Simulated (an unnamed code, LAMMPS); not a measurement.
## Liquid Al9Ni at 1795 K (100 atoms): a reference run and its variants

Density of this cell: 2.65 g/cm³. The cell holds 100 atoms: 90 Al and 10 Ni. Its edges and angles: a = 12.363 Å, b = 12.363 Å, c = 12.363 Å, α = 90.0°, β = 90.0°, γ = 90.0°. 100 atoms (90 Al, 10 Ni) placed at random at 2.65 g/cm³, melted at 2295 K for 20 ps at fixed volume with the EAM Ni-Al-H potential (Angelo, Moody and Baskes, Modell. Simul. Mater. Sci. Eng. 3, 289 (1995)). Snapshot at the end of a hold of 20 ps at 1795 K and fixed volume.

Geometry: as in the input.

Reference run: Kohn-Sham DFT, PBE, PAW (set soft_2), plane waves (unnamed code), cutoff 420 eV, k-mesh 2×2×2, methfessel-paxton smearing of 0.15 eV, spin polarised, started with 10 parallel moments, ending at 0.0 μB in the cell.

| Quantity | Value |
| --- | --- |
| r.m.s. force component | 1.008 eV/Å |
| pressure | 1.057 GPa |
| spacing of highest filled and lowest empty level | 0.02 eV |
| SCF cycles | 36 |
| time | 17 min on 8 threads of Arm Neoverse N1, shared host |

Q: Estimate how much each variant changes the results, and its time and memory.
- cutoff 600 eV
- Γ point alone
- support functions medium

Each row is set against the plane-wave reference (Kohn-Sham DFT, PBE, PAW (set soft_2), plane waves; r.m.s. force component 1.01 eV/Å). Energies are set beside the reference only for runs with its functional, potentials and electron count. The program adds a Pulay correction for the finite basis to its stress, so pressure follows the cutoff otherwise than in a code without one. Times are for 8 threads of Arm Neoverse N1, shared host. The reference's time includes the DOS and grids, which some other runs skip.

```tsv
run	Δ force, r.m.s. (meV/Å)	share of r.m.s. force (%)	Δ energy (meV/atom)	Δ pressure (GPa)	cycles	time	host memory (GiB)
reference	-	-	-	-	36	17 min	12
cutoff 600 eV	0.193	0.0191	-0.576	-0.0019	34	23 min	12
Γ point alone	115	11.4	59.9	0.571	38	1.8 min	3.6
support functions medium	0.344	0.0342	-0.768	-9.0e-4	30	7.8 min	3.4
```

Among numerical settings the force difference runs from 0.19 meV/Å (cutoff 600 eV) to 115 meV/Å (Γ point alone). Differences between support functions and plane waves include what basis error the plane-wave run still has. In the spin-polarised runs the search for a state of lower energy was switched off. The run was spin polarised, started with 10 parallel moments, ending at 0.0 μB in the cell; the starting moments vanished.

[Logs are printed without paths, hosts, clocks, repeated set-up lines and the standing remarks that a program may print on its own settings, such as how far it seeks lower states.]

[Hosts, paths, dates, database ids (printed as entryN), source tags and the programs' standing remarks are cut or masked in the printed files.]
